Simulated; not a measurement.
# The 1T-ZrS2 bilayer (AA) under a gate

Wanted: Fermi level and gate voltage of the 1T-ZrS2 bilayer (AA) as it is charged.

Program: an electronic-structure code. Level of theory: plane-wave DFT, PBE-D3(BJ), built-in PAW, in the first sound run; inputs show where later runs differ. Results are calculated unless marked as measured.

**1. The starting structure**

The cell holds 6 atoms: 4 S and 2 Zr. Cell: a = 3.680 Å, b = 3.680 Å, c = 49.602 Å, α = 90.0°, β = 90.0°, γ = 120.0°. Regions: layer 1: 1T-ZrS2, 3 atoms (2 S and 1 Zr); layer 2: 1T-ZrS2, 3 atoms (2 S and 1 Zr). Vacuum lies along c.

**2. Relaxing the slab**

The starting cell is a guess, so the in-plane lattice and the atoms are relaxed first, with the slab cut off from its images along the normal.

input.yaml reads:

```yaml
crystal:
  lattice:
    - [3.68, 0.0, 0.0]
    - [-1.84, 3.1869734859, 0.0]
    - [0.0, 0.0, 49.6016082617]
  atoms:
    - { symbol: S, position: [0.6666666667, 0.3333333333, 0.4062368279] }
    - { symbol: Zr, position: [0.0, 0.0, 0.4379979365] }
    - { symbol: S, position: [0.3333333333, 0.6666666667, 0.4697590451] }
    - { symbol: S, position: [0.6666666667, 0.3333333333, 0.5302409549] }
    - { symbol: Zr, position: [0.0, 0.0, 0.5620020635] }
    - { symbol: S, position: [0.3333333333, 0.6666666667, 0.5937631721] }
  periodic: [true, true, false]
kpoints:
  mp_grid: { grid: [12, 12, 1] }
hamiltonian:
  xc: pbe
  dispersion: d3bj
scf:
  occupations: { method: fermi_dirac, width: 0.05 }
  convergence: { dr2_threshold: 1.0e-09 }
relax:
  f_tol: 0.004
  max_steps: 90
  cell: {}
output:
  write_potential: true
  write_density: true
  volumetric_format: npy
```

Launch:

```sh
$ dft run input.yaml --threads 4 --pin off --max-ram 16384MiB --backend cpu --events-out ev --progress --plain --runs-dir out
```

Numbers of over 12 decimals in the logs are rounded to 6 here.

Output:

```text
Warning: relax.cell: scf.convergence.dr2_threshold = 1e-9 eV is looser than the 1.61051307907e-10 eV advised for a relaxation that steers and ends on the stress (1e-10 eV for each atom of the cell: 6, times the square of relax.cell.stress_2d_tol = 0.05 N/m over 19.3 Å (the atoms' height at the walk's start and 5 Å past either face), 2.590e-2 GPa, over a crystal's default 0.05). What an SCF threshold leaves in a stress goes as its square root, and in the free energy as the threshold itself, and one threshold admits the most on a small cell: [figures from the program's tests cut] Set scf.convergence.dr2_threshold to 1.61051307907e-10 eV or tighter. [rest of the remark cut]
Engine: dft, aarch64-unknown-linux-gnu
Pseudopotentials: kind: paw
Pseudopotential: S, paw, valence charge 6, recommended cutoff 420 eV (normal), S.paw
Pseudopotential: Zr, paw, valence charge 12, recommended cutoff 420 eV (normal), Zr.paw
Functional definition: PBE
  parameter kappa = 0.804
  parameter beta = 0.066725
  exchange = pbe_x(kappa = kappa, mu = beta*pi^2/3)
  correlation = pbe_c(beta = beta)
Crystal: 6 atoms, lattice volume = 581.731 Å³
Basis set: ecut = 420 eV, 11349 PW (Γ), exchange–correlation on 50×50×720 points (8 copies of the dense FFT grid, shifted against one another)
Bands: 30, of which v1, the nominal top of the filled ones, is band 24 counted from 1 (23 counted from 0)
Symmetry: 12 space group operations
Space group: P-3m1 (ITA 164), of the structure as read, at distance tolerance 8.3e-5 Å
k-points: 19 of 144
Non-local potential: S, projectors of the file, l = 0: 2, l = 1: 2, l = 2: 2
Non-local potential: Zr, projectors of the file, l = 0: 3, l = 1: 2, l = 2: 2, l = 3: 2
PAW form: soft (Blöchl's): semilocal exchange-correlation on the pseudo side does not see the compensation charge
PAW one-centre angular grid: S, 110 points (default); XC on 64 Gauss nodes
PAW one-centre angular grid: Zr, 590 points (default); XC on 64 Gauss nodes
Initial density: superposition of atomic densities (neutral atoms: chi_scale 0, normalization atom), corrected by the library's trained network
Initial wavefunctions: pseudopotential atomic-orbital guess
Functional: x = pbe(κ = 0.804, μ = 0.219515), c = pbe(β = 0.066725)
SCF iter   1: F=—  HF=-11986.627557 eV  |F-HF|=—  |Δ(HF+E_count)|=         —  Δρ=6.81e-4  dr2=1.58e-2  ethr=1.77e-3  ⟨swp⟩=10.5  Hψ=3588  notcnv=0
preconditioner: auto → Resta (q_TF=auto, 1.800 Å⁻¹)  ε∞=2.6  [insulator: Δε(μ)=0.740 eV  Ē_g=6.880 eV  σ=0.050 eV  W_gap=1.00  n_scr=28 (ndim 8)  ℏωp=8.7 eV  f_vac=0.738  D(μ)=0.00/eV (n_scr^D=0)  ε∞_Penn≈2.6  vacuum switching on, ρ_ref=3.4e-3 e/Å³]
SCF iter   2: F=—  HF=-11986.628005 eV  |F-HF|=—  |Δ(HF+E_count)|=   4.48e-4  Δρ=6.56e-4  dr2=1.68e-2  ethr=3.30e-5  ⟨swp⟩=3.4  Hψ=1379  notcnv=0  defer=9
SCF iter   3: F=—  HF=-11986.626600 eV  |F-HF|=—  |Δ(HF+E_count)|=   1.40e-3  Δρ=2.11e-4  dr2=6.32e-4  ethr=3.30e-5  ⟨swp⟩=2.0  Hψ=710  notcnv=0  defer=9
SCF iter   4: F=—  HF=-11986.627331 eV  |F-HF|=—  |Δ(HF+E_count)|=   7.32e-4  Δρ=8.09e-5  dr2=1.04e-4  ethr=1.32e-6  ⟨swp⟩=3.2  Hψ=1176  notcnv=0  defer=9
SCF iter   5: F=—  HF=-11986.627422 eV  |F-HF|=—  |Δ(HF+E_count)|=   9.05e-5  Δρ=4.93e-5  dr2=4.43e-5  ethr=2.16e-7  ⟨swp⟩=2.9  Hψ=1101  notcnv=0  defer=9
SCF iter   6: F=—  HF=-11986.627483 eV  |F-HF|=—  |Δ(HF+E_count)|=   6.10e-5  Δρ=1.35e-5  dr2=3.09e-6  ethr=9.22e-8  ⟨swp⟩=2.5  Hψ=867  notcnv=0  defer=9
SCF iter   7: F=—  HF=-11986.627542 eV  |F-HF|=—  |Δ(HF+E_count)|=   5.89e-5  Δρ=5.03e-6  dr2=1.81e-7  ethr=6.44e-9  ⟨swp⟩=3.0  Hψ=1108  notcnv=0  defer=9
SCF iter   8: F=—  HF=-11986.627543 eV  |F-HF|=—  |Δ(HF+E_count)|=   8.52e-7  Δρ=9.91e-7  dr2=7.56e-9  ethr=3.78e-10  ⟨swp⟩=3.2  Hψ=1153  notcnv=0  defer=9
SCF iter   9: F=-11986.627543 eV  HF=-11986.627543 eV  |F-HF|=1.60e-9  |Δ(HF+E_count)|=   2.33e-8  Δρ=2.72e-7  dr2=4.85e-10  ethr=2.08e-12  ⟨swp⟩=12.4  Hψ=4958  notcnv=0
SCF 1 converged in 9 iterations: F = -11986.627543 eV  dr2 = 4.85e-10
  greatest PAW one-centre occupation: 0.995 electrons in one spin orbital (limit 2), on the Zr atom at site 4 (counted from 0), in its partial waves of l = 0
relax step   1: F+E_penalty+E_count = -11986.62754259 eV  Δ(F+E_penalty+E_count) = +0.000e0 eV  max|allowed force component| = 1.362e0 eV/Å  Δτ_max = 0.0000 Å  P = -7.550 N/m  Ω = 581.731 Å³  fix = [c, alpha, beta]  reactions: c +0.000 N/m  (9 SCF iters, accepted)
Crystal: 6 atoms, lattice volume = 573.076 Å³
Basis set: ecut = 420 eV, 11013 PW (Γ), exchange–correlation on 50×50×720 points (8 copies of the dense FFT grid, shifted against one another)
Initial density: handed on by an earlier stage of this run
Initial wavefunctions: those handed on with the density
iter 1 solved again at ethr=1.23e-3 eV; its pass at ethr=3.10e-3 eV (dr2=5.92e-1 eV) is discarded
SCF iter   1: F=—  HF=-11987.030370 eV  |F-HF|=—  |Δ(HF+E_count)|=         —  Δρ=5.41e-3  dr2=6.68e-1  ethr=1.23e-3  ⟨swp⟩=2.0  Hψ=4221  notcnv=0
preconditioner: auto → Resta (q_TF=auto, 1.805 Å⁻¹)  ε∞=2.5  [insulator: Δε(μ)=1.162 eV  Ē_g=7.183 eV  σ=0.050 eV  W_gap=1.00  n_scr=28 (ndim 8)  ℏωp=8.8 eV  f_vac=0.745  D(μ)=0.00/eV (n_scr^D=0)  ε∞_Penn≈2.5  vacuum switching on, ρ_ref=3.7e-3 e/Å³]
SCF iter   2: F=—  HF=-11986.904998 eV  |F-HF|=—  |Δ(HF+E_count)|=   1.25e-1  Δρ=2.76e-3  dr2=8.69e-2  ethr=1.23e-3  ⟨swp⟩=3.1  Hψ=1057  notcnv=0
SCF iter   3: F=—  HF=-11986.885346 eV  |F-HF|=—  |Δ(HF+E_count)|=   1.97e-2  Δρ=9.97e-4  dr2=7.48e-3  ethr=1.81e-4  ⟨swp⟩=3.0  Hψ=1227  notcnv=0
SCF iter   4: F=—  HF=-11986.884438 eV  |F-HF|=—  |Δ(HF+E_count)|=   9.08e-4  Δρ=3.89e-4  dr2=2.96e-3  ethr=1.56e-5  ⟨swp⟩=3.2  Hψ=1238  notcnv=0
SCF iter   5: F=—  HF=-11986.884205 eV  |F-HF|=—  |Δ(HF+E_count)|=   2.33e-4  Δρ=2.02e-4  dr2=5.42e-4  ethr=6.17e-6  ⟨swp⟩=2.8  Hψ=871  notcnv=0
SCF iter   6: F=—  HF=-11986.884195 eV  |F-HF|=—  |Δ(HF+E_count)|=   9.50e-6  Δρ=6.98e-5  dr2=4.43e-5  ethr=1.13e-6  ⟨swp⟩=2.7  Hψ=885  notcnv=0
SCF iter   7: F=—  HF=-11986.884206 eV  |F-HF|=—  |Δ(HF+E_count)|=   1.05e-5  Δρ=1.80e-5  dr2=3.36e-6  ethr=9.23e-8  ⟨swp⟩=3.1  Hψ=1135  notcnv=0
SCF iter   8: F=—  HF=-11986.884265 eV  |F-HF|=—  |Δ(HF+E_count)|=   5.97e-5  Δρ=3.07e-6  dr2=7.39e-8  ethr=7.01e-9  ⟨swp⟩=3.2  Hψ=1145  notcnv=0
SCF iter   9: F=—  HF=-11986.884265 eV  |F-HF|=—  |Δ(HF+E_count)|=   6.13e-8  Δρ=6.42e-7  dr2=9.33e-9  ethr=1.54e-10  ⟨swp⟩=3.3  Hψ=1256  notcnv=0
SCF iter  10: F=-11986.884265 eV  HF=-11986.884265 eV  |F-HF|=2.91e-11  |Δ(HF+E_count)|=  6.46e-10  Δρ=1.22e-7  dr2=1.43e-10  ethr=2.08e-12  ⟨swp⟩=9.7  Hψ=5008  notcnv=0
[...]
SCF iter   4: F=—  HF=-11987.021793 eV  |F-HF|=—  |Δ(HF+E_count)|=   5.34e-4  Δρ=8.60e-4  dr2=7.99e-3  ethr=6.20e-5  ⟨swp⟩=2.7  Hψ=1020  notcnv=0
SCF iter   5: F=—  HF=-11987.021010 eV  |F-HF|=—  |Δ(HF+E_count)|=   7.84e-4  Δρ=2.35e-4  dr2=2.06e-4  ethr=1.66e-5  ⟨swp⟩=2.9  Hψ=1003  notcnv=0
SCF iter   6: F=—  HF=-11987.021094 eV  |F-HF|=—  |Δ(HF+E_count)|=   8.47e-5  Δρ=5.35e-5  dr2=8.28e-6  ethr=4.28e-7  ⟨swp⟩=3.2  Hψ=1242  notcnv=0
SCF iter   7: F=—  HF=-11987.021197 eV  |F-HF|=—  |Δ(HF+E_count)|=   1.03e-4  Δρ=1.06e-5  dr2=4.72e-7  ethr=1.72e-8  ⟨swp⟩=3.3  Hψ=1307  notcnv=0
SCF iter   8: F=—  HF=-11987.021252 eV  |F-HF|=—  |Δ(HF+E_count)|=   5.54e-5  Δρ=2.23e-6  dr2=2.31e-8  ethr=9.83e-10  ⟨swp⟩=3.2  Hψ=1190  notcnv=0
SCF iter   9: F=—  HF=-11987.021253 eV  |F-HF|=—  |Δ(HF+E_count)|=   3.09e-8  Δρ=4.54e-7  dr2=2.13e-9  ethr=4.82e-11  ⟨swp⟩=3.3  Hψ=1249  notcnv=0
SCF iter  10: F=-11987.021253 eV  HF=-11987.021253 eV  |F-HF|=2.91e-11  |Δ(HF+E_count)|=   2.36e-9  Δρ=1.19e-7  dr2=1.42e-10  ethr=2.08e-12  ⟨swp⟩=11.4  Hψ=4497  notcnv=0
SCF 3 converged in 10 iterations: F = -11987.021253 eV  dr2 = 1.42e-10
relax step   3: F+E_penalty+E_count = -11987.02125253 eV  Δ(F+E_penalty+E_count) = -1.370e-1 eV  max|allowed force component| = 6.885e-2 eV/Å  Δτ_max = 0.1935 Å  P = -0.815 N/m  Ω = 572.643 Å³  energy of the carried Pulay correction = +1.823e-4 eV  fix = [c, alpha, beta]  reactions: c -0.000 N/m  (10 SCF iters, accepted)
[...]
relax step   4: F+E_penalty+E_count = -11987.00753676 eV  Δ(F+E_penalty+E_count) = +1.372e-2 eV  max|allowed force component| = 1.535e-1 eV/Å  Δτ_max = 0.1950 Å  P = +0.023 N/m  Ω = 569.371 Å³  energy of the carried Pulay correction = +2.486e-4 eV  fix = [c, alpha, beta]  (10 SCF iters, rejected (line search))
[...]
relax step   5: F+E_penalty+E_count = -11987.02774647 eV  Δ(F+E_penalty+E_count) = -6.494e-3 eV  max|allowed force component| = 2.077e-2 eV/Å  Δτ_max = 0.0527 Å  P = -0.038 N/m  Ω = 569.994 Å³  energy of the carried Pulay correction = +2.360e-4 eV  fix = [c, alpha, beta]  reactions: c -0.000 N/m  (10 SCF iters, accepted)
[...]
relax step   6: F+E_penalty+E_count = -11987.02851019 eV  Δ(F+E_penalty+E_count) = -7.637e-4 eV  max|allowed force component| = 3.018e-3 eV/Å  Δτ_max = 0.0242 Å  P = +0.026 N/m  Ω = 569.420 Å³  energy of the carried Pulay correction = +2.477e-4 eV  fix = [c, alpha, beta]  reactions: c +0.000 N/m  (9 SCF iters, accepted)
Initial wavefunctions: pseudopotential atomic-orbital guess (no wavefunctions were taken with the density)
iter 1 solved again at ethr=6.08e-8 eV; its pass at ethr=3.10e-3 eV (dr2=2.92e-5 eV) is discarded
SCF iter   1: F=—  HF=-11987.028229 eV  |F-HF|=—  |Δ(HF+E_count)|=         —  Δρ=9.26e-6  dr2=5.98e-8  ethr=6.08e-8  ⟨swp⟩=6.6  Hψ=6642  notcnv=0
preconditioner: auto → Resta (q_TF=auto, 1.807 Å⁻¹)  ε∞=2.5  [insulator: Δε(μ)=1.010 eV  Ē_g=7.250 eV  σ=0.050 eV  W_gap=1.00  n_scr=28 (ndim 8)  ℏωp=8.8 eV  f_vac=0.750  D(μ)=0.00/eV (n_scr^D=0)  ε∞_Penn≈2.5  vacuum switching on, ρ_ref=3.8e-3 e/Å³]
SCF iter   2: F=—  HF=-11987.028233 eV  |F-HF|=—  |Δ(HF+E_count)|=   4.29e-6  Δρ=4.69e-6  dr2=1.71e-8  ethr=1.25e-10  ⟨swp⟩=3.8  Hψ=1694  notcnv=0
SCF iter   3: F=—  HF=-11987.028233 eV  |F-HF|=—  |Δ(HF+E_count)|=   4.55e-8  Δρ=1.39e-6  dr2=2.21e-8  ethr=3.57e-11  ⟨swp⟩=2.5  Hψ=1102  notcnv=0
SCF iter   4: F=—  HF=-11987.028233 eV  |F-HF|=—  |Δ(HF+E_count)|=  7.99e-10  Δρ=3.47e-7  dr2=1.19e-9  ethr=3.57e-11  ⟨swp⟩=2.8  Hψ=954  notcnv=0
SCF iter   5: F=-11987.028233 eV  HF=-11987.028233 eV  |F-HF|=2.35e-10  |Δ(HF+E_count)|=  9.82e-11  Δρ=1.54e-7  dr2=2.10e-10  ethr=2.08e-12  ⟨swp⟩=15.8  Hψ=4929  notcnv=0
SCF 7 converged in 5 iterations: F = -11987.028233 eV  dr2 = 2.10e-10
relax step   7: F+E_penalty+E_count = -11987.02823335 eV  Δ(F+E_penalty+E_count) = +2.768e-4 eV  max|allowed force component| = 3.013e-3 eV/Å  Δτ_max = 0.0000 Å  P = +0.027 N/m  Ω = 569.420 Å³  fix = [c, alpha, beta]  reactions: c +0.000 N/m  stress off target by 2.70e-2 N/m on what of the cell is left free  SCF on the basis re-selected at this cell (its energy is not comparable with the rows above)  (5 SCF iters)
basis re-selected at this cell: Δ(F+E_penalty+E_count) = +2.768e-4 eV, ΔP = +0.001 N/m vs the last step (what re-selecting the basis moved, of the pressure what is left beyond the Pulay correction that the steps carried, after the strain that the cell walked since its last selection, with what the two solves' SCF thresholds leave and, on support functions, any second-order correction that the steps lacked; it is no m [...]
WARN: The output density's exchange-correlation potential varies sharply where the density is thin. Do not read a vacuum level from v_tot or v_xc, or from such a field of the output density. On a cell that repeats whose density bears no net charge and no dipole along the vacuum's axis use v_es (v_loc + v_h of the components); under efield.dipole_correction with no amplitude use v_es + v_field, which holds any externa [...]
SCF converged after 5 iterations
Free energy (F): -11987.028233 eV
Harris-Foulkes:  -11987.028233 eV  (|F-HF|=2.35e-10)
Internal energy: -11987.028231 eV  (E = F + TS)
E sigma→0 (E₀):  -11987.028232 eV
Entropy (-TS):   -0.000003 eV (-0.000 meV/atom)
Fermi energy:    -5.892292 eV
--- Per-component energies (eV) ---
  E_band       = -971.245117
  E_kinetic    = 1094.292577
  E_local      = -162745.869083  (includes V_loc(G=0)·N_el)
  E_nonlocal   = 269.272617
  E_hartree    = 80661.920372
  E_xc         = -714.041630
  E_vxc        = -734.323215  (∫ρ·V_xc dr)
  E_paw        = -8307.712260  (= ΣΔE_a)
  E_vpaw       = -178.456471  (= ΣTr[D̂ρ^β])
  E_aug_tail   = 0.000054  (compensation charges beyond the density's cutoff)
  E_ewald      = 77756.914583
  E_disp       = -1.805459  (pairwise vdW)
  E_smearing   = -0.000003  (= −TS)
  E_closure    = 0.000000  (closes the sum)
  Σ components = -11987.028233   (vs F -11987.028233, Δ=0.00e0)
--- Forces (eV/Å), atoms counted from 1 ---
  atom   1  S     -0.00000000     0.00000000     0.00104023
  atom   2  Zr     0.00000000    -0.00000000     0.00301328
  atom   3  S      0.00000000    -0.00000000    -0.00136058
  atom   4  S      0.00000000     0.00000000     0.00136058
  atom   5  Zr    -0.00000000     0.00000000    -0.00301328
  atom   6  S      0.00000000    -0.00000000    -0.00104023
  max |Σ_I F_I| component: 1.85e-17 eV/Å
--- 2D stress c σ (N/m, compression-positive) ---
        0.027011       0.000000      -0.000000
       -0.000000       0.027011      -0.000000
       -0.000000      -0.000000       0.000000
  P = ½ c Tr σ = 0.0270 N/m
--- Band table (eV; the first three rows and the last of 19) ---
  k-point 0: bands = [... 20 lower, -6.4759, -6.4759, -6.3792, -6.3792, -4.7357, -4.7357, -4.7110, -4.7110, ... 2 higher]
  k-point 1: bands = [... 20 lower, -6.8511, -6.6879, -6.6054, -6.5767, -4.6742, -4.6397, -4.4864, -4.4593, ... 2 higher]
  k-point 2: bands = [... 20 lower, -7.0860, -7.0635, -6.9371, -6.5668, -4.7407, -4.7180, -3.9871, -3.9820, ... 2 higher]
  k-point 18: bands = [... 20 lower, -8.1949, -8.1773, -8.1773, -7.8401, -3.9848, -3.9212, -3.3447, -3.3447, ... 2 higher]
  the weakly bound empty levels are not read free of the cell's end (no_gap_told)
--- Relaxed structure (6 steps of the walk, 5 accepted, 1 SCFs on fresh bases) ---
  F+E_penalty+E_count = -11987.02823335 eV   max|allowed force component| = 3.013e-3 eV/Å   (the final SCF, on the basis selected at the relaxed cell)
  cell:  # Å, volume = 569.4196 Å³
    - [3.640852, 0.0, 0]
    - [-1.820426, 3.153070, 0]
    - [0, 0, 49.6016082617]
  atoms:
    - { symbol: S, position: [0.666667, 0.333333, 0.412617] }
    - { symbol: Zr, position: [0, 0, 0.442089] }
    - { symbol: S, position: [0.333333, 0.666667, 0.471505] }
    - { symbol: S, position: [0.666667, 0.333333, 0.528495] }
    - { symbol: Zr, position: [0, 0, 0.557911] }
    - { symbol: S, position: [0.333333, 0.666667, 0.587383] }
```

The job ended after 87 s (4 threads of Arm Neoverse N1, shared host; peak memory 1.1 GiB).

The steps of the relaxation:

```tsv
step	energy less that of the first step (eV)	largest force component (eV/Å)	volume (Å³)
1	0.0000	1.3619	581.73
2	-0.2567	0.8664	573.08
3	-0.3937	0.0689	572.64
4	-0.3800	0.1535	569.37
5	-0.4002	0.0208	569.99
6	-0.4010	0.0030	569.42
7*	-0.4007	0.0030	569.42
```

Relaxation steps marked * repeat the geometry before them on a plane-wave basis chosen anew for their cell, so energy and pressure can jump there. Relaxation step 4 was tried and not accepted.

The run keeps the 12 symmetry operations that it works with, so distortions that break them were not tested.

```tsv
cell as run	before	after	change
a (Å)	3.680	3.641	-1.1 %
b (Å)	3.680	3.641	-1.1 %
```

The atoms that moved most (Å, along periodic axes as changes of fractional coordinates times the final cell, across vacuum about the mean position):

```tsv
atom	dx	dy	dz	length
S1	0.000	0.000	0.316	0.316
S6	0.000	0.000	-0.316	0.316
Zr2	0.000	0.000	0.203	0.203
Zr5	0.000	0.000	-0.203	0.203
S4	0.000	0.000	-0.087	0.087
S3	0.000	0.000	0.087	0.087
```

Final coordinates:

```cif
data_structure
_symmetry_space_group_name_H-M 'P 1'
_symmetry_Int_Tables_number 1
_cell_length_a 3.6409
_cell_length_b 3.6409
_cell_length_c 49.6016
_cell_angle_alpha 90.000
_cell_angle_beta 90.000
_cell_angle_gamma 120.000
_cell_volume 569.42
loop_
_atom_site_label
_atom_site_type_symbol
_atom_site_fract_x
_atom_site_fract_y
_atom_site_fract_z
_atom_site_occupancy
S1 S 0.66667 0.33333 0.41262 1
Zr2 Zr 0.00000 0.00000 0.44209 1
S3 S 0.33333 0.66667 0.47151 1
S4 S 0.66667 0.33333 0.52849 1
Zr5 Zr 0.00000 0.00000 0.55791 1
S6 S 0.33333 0.66667 0.58738 1
```

The lattice constant a goes from 3.680 to 3.641 Å.

[end of part 1 of 3]

[Logs are printed without paths, hosts, clocks, repeated set-up lines and the standing remarks that a program may print on its own settings, such as how far it seeks lower states.]

[Hosts, paths, dates, database ids (printed as entryN), source tags and the programs' standing remarks are cut or masked in the printed files.]

[Maps of the electrostatic potential energy from the program leave out the sawtooth potential of an applied field or a dipole correction, so their vacuum need not be flat; planar profiles and work functions include it.]
